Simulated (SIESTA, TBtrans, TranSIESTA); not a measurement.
**1 layer of Ir in Al(100), on the host's in-plane sites: electron transport, first of a series**

Aim: the trend of the conductance over a series that starts from 1 layer of Ir in Al(100), on the host's in-plane sites. The current runs along the third cell vector; the first and last atoms are layers of the leads.

Calculated with SIESTA 5.4.2, TranSIESTA 5.4.2 and TBtrans 5.4.2; LDA, numerical atomic orbitals (DZP), PseudoDojo norm-conserving files converted to PSML; Green functions with half-infinite leads, in the first sound run; inputs show where later runs differ.

**1. The starting structure**

The cell holds 14 atoms: 13 Al and 1 Ir. Cell: a = 2.857 Å, b = 2.857 Å, c = 28.036 Å, α = 90.0°, β = 90.0°, γ = 90.0°. Regions: left electrode layer, 4 atoms (4 Al); scattering region, 6 atoms (5 Al and 1 Ir); right electrode layer, 4 atoms (4 Al). The structure's axis is c.

Coordinates:

```xyz
14
Lattice="2.8567 0.0000 0.0000 0.0000 2.8567 0.0000 0.0000 0.0000 28.0356" Properties=species:S:1:pos:R:3 pbc="T T T"
Al    0.0000    0.0000    1.0100
Al    1.4284    1.4284    3.0300
Al    0.0000    0.0000    5.0500
Al    1.4284    1.4284    7.0700
Al    0.0000    0.0000    9.0900
Al    1.4284    1.4284   11.1100
Ir    0.0000    0.0000   13.0078
Al    1.4284    1.4284   14.9056
Al    0.0000    0.0000   16.9256
Al    1.4284    1.4284   18.9456
Al    0.0000    0.0000   20.9656
Al    1.4284    1.4284   22.9856
Al    0.0000    0.0000   25.0056
Al    1.4284    1.4284   27.0256
```

**2. Bulk run of the lead**

The half-infinite leads enter through self-energies, which come from the Hamiltonian of one bulk principal layer. This run also gives the lead's Fermi level, to which the junction is matched.

The input, ELEC.fdf:

```
SystemLabel ELEC
NumberOfAtoms 4
NumberOfSpecies 2
%block ChemicalSpeciesLabel
  1 13 Al
  2 77 Ir
%endblock ChemicalSpeciesLabel
LatticeConstant 1.0 Ang
%block LatticeVectors
  2.856711 0.000000 0.000000
  0.000000 2.856711 0.000000
  0.000000 0.000000 8.080000
%endblock LatticeVectors
AtomicCoordinatesFormat Ang
%block AtomicCoordinatesAndAtomicSpecies
  0.000000 0.000000 1.010000 1
  1.428356 1.428356 3.030000 1
  0.000000 0.000000 5.050000 1
  1.428356 1.428356 7.070000 1
%endblock AtomicCoordinatesAndAtomicSpecies
XC.Functional LDA
XC.Authors PW92
PAO.BasisSize DZP
PAO.EnergyShift 0.01 Ry
PAO.SplitNorm 0.15
Mesh.Cutoff 300 Ry
ElectronicTemperature 300 K
Spin non-polarized
MaxSCFIterations 200
SCF.MustConverge true
SCF.DM.Tolerance 0.0001
SCF.H.Tolerance 0.001 eV
SCF.Mixer.Method Pulay
SCF.Mixer.Weight 0.05
SCF.Mixer.History 10
WriteMullikenPop 1
%block kgrid.MonkhorstPack
  10 0 0 0.0
  0 10 0 0.0
  0 0 12 0.0
%endblock kgrid.MonkhorstPack
Diag.ParallelOverK true
TS.HS.Save true
TS.DE.Save true
```

Launch:

```bash
OMP_NUM_THREADS=1 mpirun -n 8 siesta ELEC.fdf > s0.lead.out
```

Output:

```text
[set-up: chosen lines alone; mixer, timer, moment and ruler lines and repeats of a warning are left out throughout]
                           *  WELCOME TO SIESTA  *
reinit: Reading from file ELEC.fdf
reinit: System Label: ELEC
Semicore shell(s) with  8 electrons included in the valence for Ir
%block PAO.Basis                 # Define Basis set
# WARNING: This information might be incomplete!
Al                    2                    # Species label, number of l-shells
 n=3   0   2                         # n, l, Nzeta
   6.130      4.449
   1.000      1.000
 n=3   1   2 P   1                   # n, l, Nzeta, Polarization, NzetaPol
   7.953      5.877
   1.000      1.000
Ir                    5                    # Species label, number of l-shells
 n=5   0   1                         # n, l, Nzeta
   2.552
   1.000
 n=6   0   2                         # n, l, Nzeta
   5.784      4.189
   1.000      1.000
 n=5   1   1                         # n, l, Nzeta
   3.009
   1.000
 n=6   1   1                         # n, l, Nzeta
   5.784
   1.000
 n=5   2   2                         # n, l, Nzeta
   4.830      3.280
   1.000      1.000
%endblock PAO.Basis
siesta: System type = bulk
initatomlists: Number of atoms, orbitals, and projectors:      4    52    72
redata: Spin configuration                          = none
redata: Mesh Cutoff                                 =   300.0000 Ry
redata: Max. number of SCF Iter                     =      200
Total number of electrons:    12.000000
siesta: k-grid: Number of k-points = 660
Attempting to read DM from file... Failed...
InitMesh: MESH = 30 x 30 x 90 = 81000
InitMesh: Mesh cutoff (required, used) =   300.000   304.798 Ry
[...]
iscf     Eharris(eV)        E_KS(eV)     FreeEng(eV)     dDmax    Ef(eV) dHmax(eV)
   scf:    1     -245.206363     -256.809494     -256.814021  1.647256 -4.746726  0.099707
   scf:    2     -256.810892     -256.810193     -256.814725  0.002195 -4.748691  0.094418
   scf:    3     -256.822058     -256.816306     -256.820875  0.036481 -4.784134  0.000975
   scf:    4     -256.816309     -256.816308     -256.820875  0.000224 -4.783962  0.000516
   scf:    5     -256.816312     -256.816310     -256.820876  0.000216 -4.784262  0.000017
   scf:    6     -256.816310     -256.816310     -256.820876  0.000003 -4.784269  0.000009
SCF Convergence by DM+H criterion
max |DM_out - DM_in|         :     0.0000026342
max |H_out - H_in|      (eV) :     0.0000088322
SCF cycle converged after 6 iterations
[...]
siesta: E_KS(eV) =             -256.8163
[...]
Max    0.000311    constrained
[...]
siesta: Final energy (eV):
siesta:  Band Struct. =    -111.360792
siesta:       Kinetic =      92.879168
siesta:       Hartree =       0.358418
siesta:         Edftu =       0.000000
siesta:       Eso     =       0.000000
siesta:    Ext. field =       0.000000
siesta:         Exch. =    -102.033014
siesta:         Corr. =     -18.977490
siesta:     Bulk bias =       0.000000
siesta:   Exch.-corr. =    -121.010503
siesta:  Ion-electron =     -86.315733
siesta:       Ion-ion =    -142.727660
siesta:       Ekinion =       0.000000
siesta: D3 dispersion =       0.000000
siesta:         Total =    -256.816310
siesta:         Fermi =      -4.784269
[...]
WARNING: BASIS_ENTHALPY and BASIS_HARRIS_ENTHALPY files are deprecated. They will be removed in future releases.
[...]
Mulliken Atomic Populations:
Atom #   charge [q] valence [e]  Species
     1     0.000000    3.000000  Al
     2    -0.000000    3.000000  Al
     3     0.000000    3.000000  Al
     4    -0.000000    3.000000  Al
--------------------
 Total     0.000000
[...]
Job completed
Job completed
```

Elapsed: 7.8 s, on 8 MPI ranks of Arm Neoverse V2, shared host; peak memory 1.4 GiB.

This step gave:

| Item | Value |
| --- | --- |
| free energy | -256.8209 eV |
| Fermi energy | -4.784 eV |
| orbitals | 52 |
| largest coupling past the next principal layer | 0 eV |

SIESTA lists orbital radii in bohr. The longest on the lead's atoms, 7.95 bohr, is 4.21 Å, so two such orbitals overlap up to 8.42 Å; the nearest atoms of layers two apart are 10.30 Å apart. The projectors of the pseudopotentials let the Hamiltonian reach a little farther than the overlap.

A principal layer may touch only the next one. The stored Hamiltonian has no element past the next layer.

**3. The junction at zero bias, 14 atoms, case layers 1**

This step: LDA, numerical atomic orbitals (DZP), PseudoDojo norm-conserving files converted to PSML; open system by non-equilibrium Green functions (TranSIESTA 5.4.2).

Now the junction itself. A periodic cycle gives a start, then the density is found from Green functions with open boundaries, summed on a complex contour that starts below the deepest valence shell.

The input, DEV.fdf:

```
SystemLabel DEV
NumberOfAtoms 14
NumberOfSpecies 2
%block ChemicalSpeciesLabel
  1 13 Al
  2 77 Ir
%endblock ChemicalSpeciesLabel
LatticeConstant 1.0 Ang
%block LatticeVectors
  2.856711 0.000000 0.000000
  0.000000 2.856711 0.000000
  0.000000 0.000000 28.035580
%endblock LatticeVectors
AtomicCoordinatesFormat Ang
%block AtomicCoordinatesAndAtomicSpecies
  0.000000 0.000000 1.010000 1
  1.428356 1.428356 3.030000 1
  0.000000 0.000000 5.050000 1
  1.428356 1.428356 7.070000 1
  0.000000 0.000000 9.090000 1
  1.428356 1.428356 11.110000 1
  0.000000 0.000000 13.007790 2
  1.428356 1.428356 14.905580 1
  0.000000 0.000000 16.925580 1
  1.428356 1.428356 18.945580 1
  0.000000 0.000000 20.965580 1
  1.428356 1.428356 22.985580 1
  0.000000 0.000000 25.005580 1
  1.428356 1.428356 27.025580 1
%endblock AtomicCoordinatesAndAtomicSpecies
XC.Functional LDA
XC.Authors PW92
PAO.BasisSize DZP
PAO.EnergyShift 0.01 Ry
PAO.SplitNorm 0.15
Mesh.Cutoff 300 Ry
ElectronicTemperature 300 K
Spin non-polarized
MaxSCFIterations 200
SCF.MustConverge true
SCF.DM.Tolerance 0.002
SCF.H.Tolerance 0.03 eV
TS.SCF.DM.Tolerance 0.0001
TS.SCF.H.Tolerance 2.205e-04 Ry
SCF.Mixer.Method Pulay
SCF.Mixer.Weight 0.05
SCF.Mixer.History 10
WriteMullikenPop 1
%block kgrid.MonkhorstPack
  10 0 0 0.0
  0 10 0 0.0
  0 0 2 0.0
%endblock kgrid.MonkhorstPack
%block TS.Elecs
  Left
  Right
%endblock TS.Elecs
%block TS.Elec.Left
  HS ELEC.TSHS
  DM-init bulk
  chemical-potential Left
  semi-inf-direction -A3
  electrode-position 1
  bulk true
  Eta 0.0001 eV
  Out-of-core true
  tbt.Out-of-core false
%endblock TS.Elec.Left
%block TS.Elec.Right
  HS ELEC.TSHS
  DM-init bulk
  chemical-potential Right
  semi-inf-direction +A3
  electrode-position end -1
  bulk true
  Eta 0.0001 eV
  Out-of-core true
  tbt.Out-of-core false
%endblock TS.Elec.Right
%block TS.ChemPots
  Left
  Right
%endblock TS.ChemPots
%block TS.ChemPot.Left
  mu V/2
  contour.eq
    begin
      C-Left
      T-Left
    end
%endblock TS.ChemPot.Left
%block TS.Contour.C-Left
  part circle
  from -120.0 eV + V/2 to -10 kT + V/2
  points 40
  method g-legendre
%endblock TS.Contour.C-Left
%block TS.Contour.T-Left
  part tail
  from prev to inf
  points 10
  method g-fermi
%endblock TS.Contour.T-Left
%block TS.ChemPot.Right
  mu -V/2
  contour.eq
    begin
      C-Right
      T-Right
    end
%endblock TS.ChemPot.Right
%block TS.Contour.C-Right
  part circle
  from -120.0 eV - V/2 to -10 kT - V/2
  points 40
  method g-legendre
%endblock TS.Contour.C-Right
%block TS.Contour.T-Right
  part tail
  from prev to inf
  points 10
  method g-fermi
%endblock TS.Contour.T-Right
TS.Elecs.Neglect.Principal true
TS.Contours.Eq.Pole 2.5 eV
%block TS.Contours.nEq
  neq
%endblock TS.Contours.nEq
%block TS.Contour.nEq.neq
  part line
  from -|V|/2 - 5 kT to |V|/2 + 5 kT
  delta 0.02 eV
  method mid-rule
%endblock TS.Contour.nEq.neq
Diag.ParallelOverK true
SaveElectrostaticPotential true
DM.UseSaveDM true
SolutionMethod transiesta
TS.Voltage 0 eV
TS.SCF.dQ.Converge false
TS.Contours.nEq.Eta 0.005 eV
```

Launch:

```bash
OMP_NUM_THREADS=1 mpirun -n 8 siesta DEV.fdf > s0.scf0.out
```

Output:

```text
[set-up: chosen lines alone; mixer, timer, moment and ruler lines and repeats of a warning are left out throughout]
                           *  WELCOME TO SIESTA  *
reinit: Reading from file DEV.fdf
reinit: System Label: DEV
Semicore shell(s) with  8 electrons included in the valence for Ir
# WARNING: This information might be incomplete!
siesta: System type = bulk
initatomlists: Number of atoms, orbitals, and projectors:     14   188   266
redata: Spin configuration                          = none
redata: Mesh Cutoff                                 =   300.0000 Ry
redata: Max. number of SCF Iter                     =      200
Total number of electrons:    56.000000
siesta: k-grid: Number of k-points = 116
Electrode: Left has very few k-points in the semi-infinite direction, at least 20 is recommended.
ts: Voltage                                         =    0.0000 Volts
ts: Electronic temperature                          =  300.000000 K
ts: Solution method                                 =    BTD
ts:           >> Electrodes <<
ts: >> Left
ts:   Semi-infinite direction for electrode         = negative wrt. E3
ts:   Chemical shift                                =    0.000000 eV
ts:   Electronic temperature                        =  300.000000 K
ts:   Bulk H, S in electrode region                 =    T
ts: >> Right
ts:   Semi-infinite direction for electrode         = positive wrt. E3
ts:   Chemical shift                                =    0.000000 eV
ts:   Electronic temperature                        =  300.000000 K
ts:   Bulk H, S in electrode region                 =    T
ts:            >> Residual contour <<
ts:    Number of poles                              =   16
ts:          >> Equilibrium contour <<
 Left principal cell is perfect!
 Right principal cell is perfect!
Attempting to read DM, EDM from TSDE file... Failed...
Attempting to read DM from file... Failed...
transiesta: Initialization run using siesta
InitMesh: MESH = 30 x 30 x 300 = 270000
InitMesh: Mesh cutoff (required, used) =   300.000   304.798 Ry
[...]
iscf     Eharris(eV)        E_KS(eV)     FreeEng(eV)     dDmax    Ef(eV) dHmax(eV)
   scf:    1    -2247.875892    -3403.676863    -3403.689570  1.701715 -3.973386373.328627
   scf:    2    17820.210953     2266.252982     2266.240438  2.427135-11.277507**********
   scf:    3    -5610.917049    -3752.623015    -3752.637806  2.139512 -5.374549216.866638
   scf:    4    -4025.530378    -3944.562714    -3944.576341  0.315370 -4.851142 54.779505
   scf:    5    -3954.700634    -3960.234622    -3960.248432  0.296811 -4.924158 12.841971
   scf:    6    -3885.292529    -3939.327310    -3939.343046  0.178753 -4.396715 36.278752
   scf:    7    -3958.797238    -3949.970613    -3949.986795  0.052884 -4.551027 33.621682
   scf:    8    -3963.362825    -3957.593418    -3957.610923  0.063810 -4.597799 15.971136
   scf:    9    -3962.470994    -3961.296499    -3961.313349  0.068684 -4.624367 13.106987
   scf:   10    -3911.578825    -3946.302620    -3946.319291  0.461087 -4.846521 62.728010
   scf:   11    -3960.120588    -3962.816961    -3962.831179  0.330595 -5.016864  7.228588
   scf:   12    -3961.138776    -3962.149326    -3962.162083  0.041407 -5.027277 16.141784
[... 65 further cycles ...]
ts-scf:   54    -4230.903867    -4230.909635    -4230.909635  0.000220 -4.994977  1.206624
ts-q:         D        E1        C1        E2        C2         dQ
ts-q:    30.865    10.809     1.142    10.809     1.172 -0.121E-01
ts-scf:   55    -4231.190392    -4231.048493    -4231.048493  0.002118 -4.994977  0.647697
ts-q:    30.859    10.809     1.139    10.809     1.172 -0.209E-01
ts-scf:   56    -4230.843222    -4230.948962    -4230.948962  0.002029 -4.994977  1.025720
ts-q:    30.875    10.809     1.150    10.809     1.173  0.691E-02
ts-scf:   57    -4231.567287    -4231.260526    -4231.260526  0.005666 -4.994977  0.261589
ts-q:    30.872    10.809     1.147    10.809     1.173  0.854E-03
ts-scf:   58    -4231.115809    -4231.189353    -4231.189353  0.001049 -4.994977  0.049234
ts-q:    30.873    10.809     1.148    10.809     1.173  0.245E-02
ts-scf:   59    -4231.220985    -4231.204929    -4231.204929  0.000587 -4.994977  0.110751
ts-q:    30.873    10.809     1.148    10.809     1.173  0.163E-02
ts-scf:   60    -4231.188208    -4231.196711    -4231.196711  0.000478 -4.994977  0.066681
ts-q:    30.872    10.809     1.147    10.809     1.173 -0.121E-03
ts-scf:   61    -4231.155167    -4231.176284    -4231.176284  0.000447 -4.994977  0.031110
ts-q:    30.872    10.809     1.147    10.809     1.173  0.581E-03
ts-scf:   62    -4231.191708    -4231.183882    -4231.183882  0.000266 -4.994977  0.008688
ts-q:    30.872    10.809     1.147    10.809     1.173  0.514E-03
ts-scf:   63    -4231.182530    -4231.183218    -4231.183218  0.000083 -4.994977  0.007316
ts-q:    30.872    10.809     1.147    10.809     1.173  0.322E-03
ts-scf:   64    -4231.178714    -4231.180999    -4231.180999  0.000058 -4.994977  0.005134
ts-q:    30.872    10.809     1.147    10.809     1.173  0.445E-03
ts-scf:   65    -4231.183760    -4231.182359    -4231.182359  0.000082 -4.994977  0.001032
SCF Convergence by DM+H criterion
max |DM_out - DM_in|         :     0.0000817027
max |H_out - H_in|      (eV) :     0.0010319391
     Q(TS) - Q(dev)          :     0.0004452198
SCF cycle converged after 65 iterations
[...]
siesta: E_KS(eV) =            -3963.0943
[...]
Max    2.047491    constrained
[...]
Max    2.047491    constrained
[...]
transiesta: Charge distribution, target =     56.00000
Total charge                  [Q]  :     56.00045
Device                        [D]  :     30.87231
Left                          [E1] :    10.80865
Left                 / device [C1] :     1.14669
Right                         [E2] :    10.80865
Right                / device [C2] :     1.17279
Other                         [O]  :      1.19135
Excess charge                [dQ]  :  4.45220E-04
[...]
siesta: Final energy (eV):
siesta:  Band Struct. =    -957.215917
siesta:       Kinetic =    1177.090806
siesta:       Hartree =    5235.800651
siesta:         Edftu =       0.000000
siesta:       Eso     =       0.000000
siesta:    Ext. field =       0.000000
siesta:         Exch. =    -862.755372
siesta:         Corr. =    -109.639729
siesta:     Bulk bias =       0.000000
siesta:   Exch.-corr. =    -972.395101
siesta:  Ion-electron =  -11797.368882
siesta:       Ion-ion =    2393.778259
siesta:       Ekinion =       0.000000
siesta: D3 dispersion =       0.000000
siesta:         Total =   -3963.094267
ts:         E-dN  =       0.000000
ts:     Band Stru =    -742.158301
ts:       Kinetic =     998.536748
ts:      Ion-elec =  -11886.902914
ts:         Total =   -4231.182359
siesta:         Fermi =      -4.994977
siesta: Atomic forces (eV/Ang):
siesta:      1    0.000001    0.000001   -0.000716
siesta:      2   -0.000001   -0.000004   -0.005222
siesta:      3    0.000016   -0.000030   -0.080967
siesta:      4   -0.000015    0.000043   -0.168149
siesta:      5   -0.000001   -0.000003    0.061855
siesta:      6   -0.000001   -0.000004    2.047491
siesta:      7    0.000003   -0.000008   -0.001937
siesta:      8   -0.000002   -0.000003   -2.037727
siesta:      9    0.000000    0.000004   -0.071395
siesta:     10   -0.000002   -0.000006    0.067551
siesta:     11   -0.000010    0.000017    0.129900
siesta:     12    0.000011   -0.000008    0.050061
siesta:     13    0.000001   -0.000000    0.013171
siesta:     14   -0.000001   -0.000001    0.000198
siesta: ----------------------------------------
siesta:    Tot   -0.000001   -0.000001    0.004113
[...]
WARNING: BASIS_ENTHALPY and BASIS_HARRIS_ENTHALPY files are deprecated. They will be removed in future releases.
[...]
Mulliken Atomic Populations:
Atom #   charge [q] valence [e]  Species
     1     0.000000    3.000000  Al
     2    -0.000185    3.000185  Al
     3     0.001620    2.998380  Al
     4     0.020893    2.979107  Al
     5    -0.011753    3.011753  Al
     6    -0.391366    3.391366  Al
     7     0.760117   16.239883  Ir
     8    -0.390820    3.390820  Al
     9     0.008448    2.991552  Al
    10    -0.006679    3.006679  Al
    11     0.008204    2.991796  Al
    12     0.001245    2.998755  Al
    13    -0.000169    3.000169  Al
    14    -0.000000    3.000000  Al
--------------------
 Total    -0.000445
[...]
Job completed
Job completed
```

The job ended after 3 min (8 MPI ranks; peak memory 1.9 GiB).

Numbers from this step:

| Item | Value |
| --- | --- |
| orbitals | 188 |
| excess charge of the open region | 4.45e-4 e |

The open region is not held to a fixed charge; it ends 4.4e-4 electron over neutrality, which is small. The largest force on an atom between the electrode layers and over 3 Å from them is 2.0 eV/Å, so this geometry lies well off its minimum at this level.

(Part 1 of 4 ends here.)

[Logs are printed without paths, hosts, clocks, repeated set-up lines and the standing remarks that a program may print on its own settings, such as how far it seeks lower states.]

[Hosts, paths, dates, database ids (printed as entryN), source tags and the programs' standing remarks are cut or masked in the printed files.]

[The hand estimate by Mott's formula is printed only where it lies within 25 % of the full integral.]
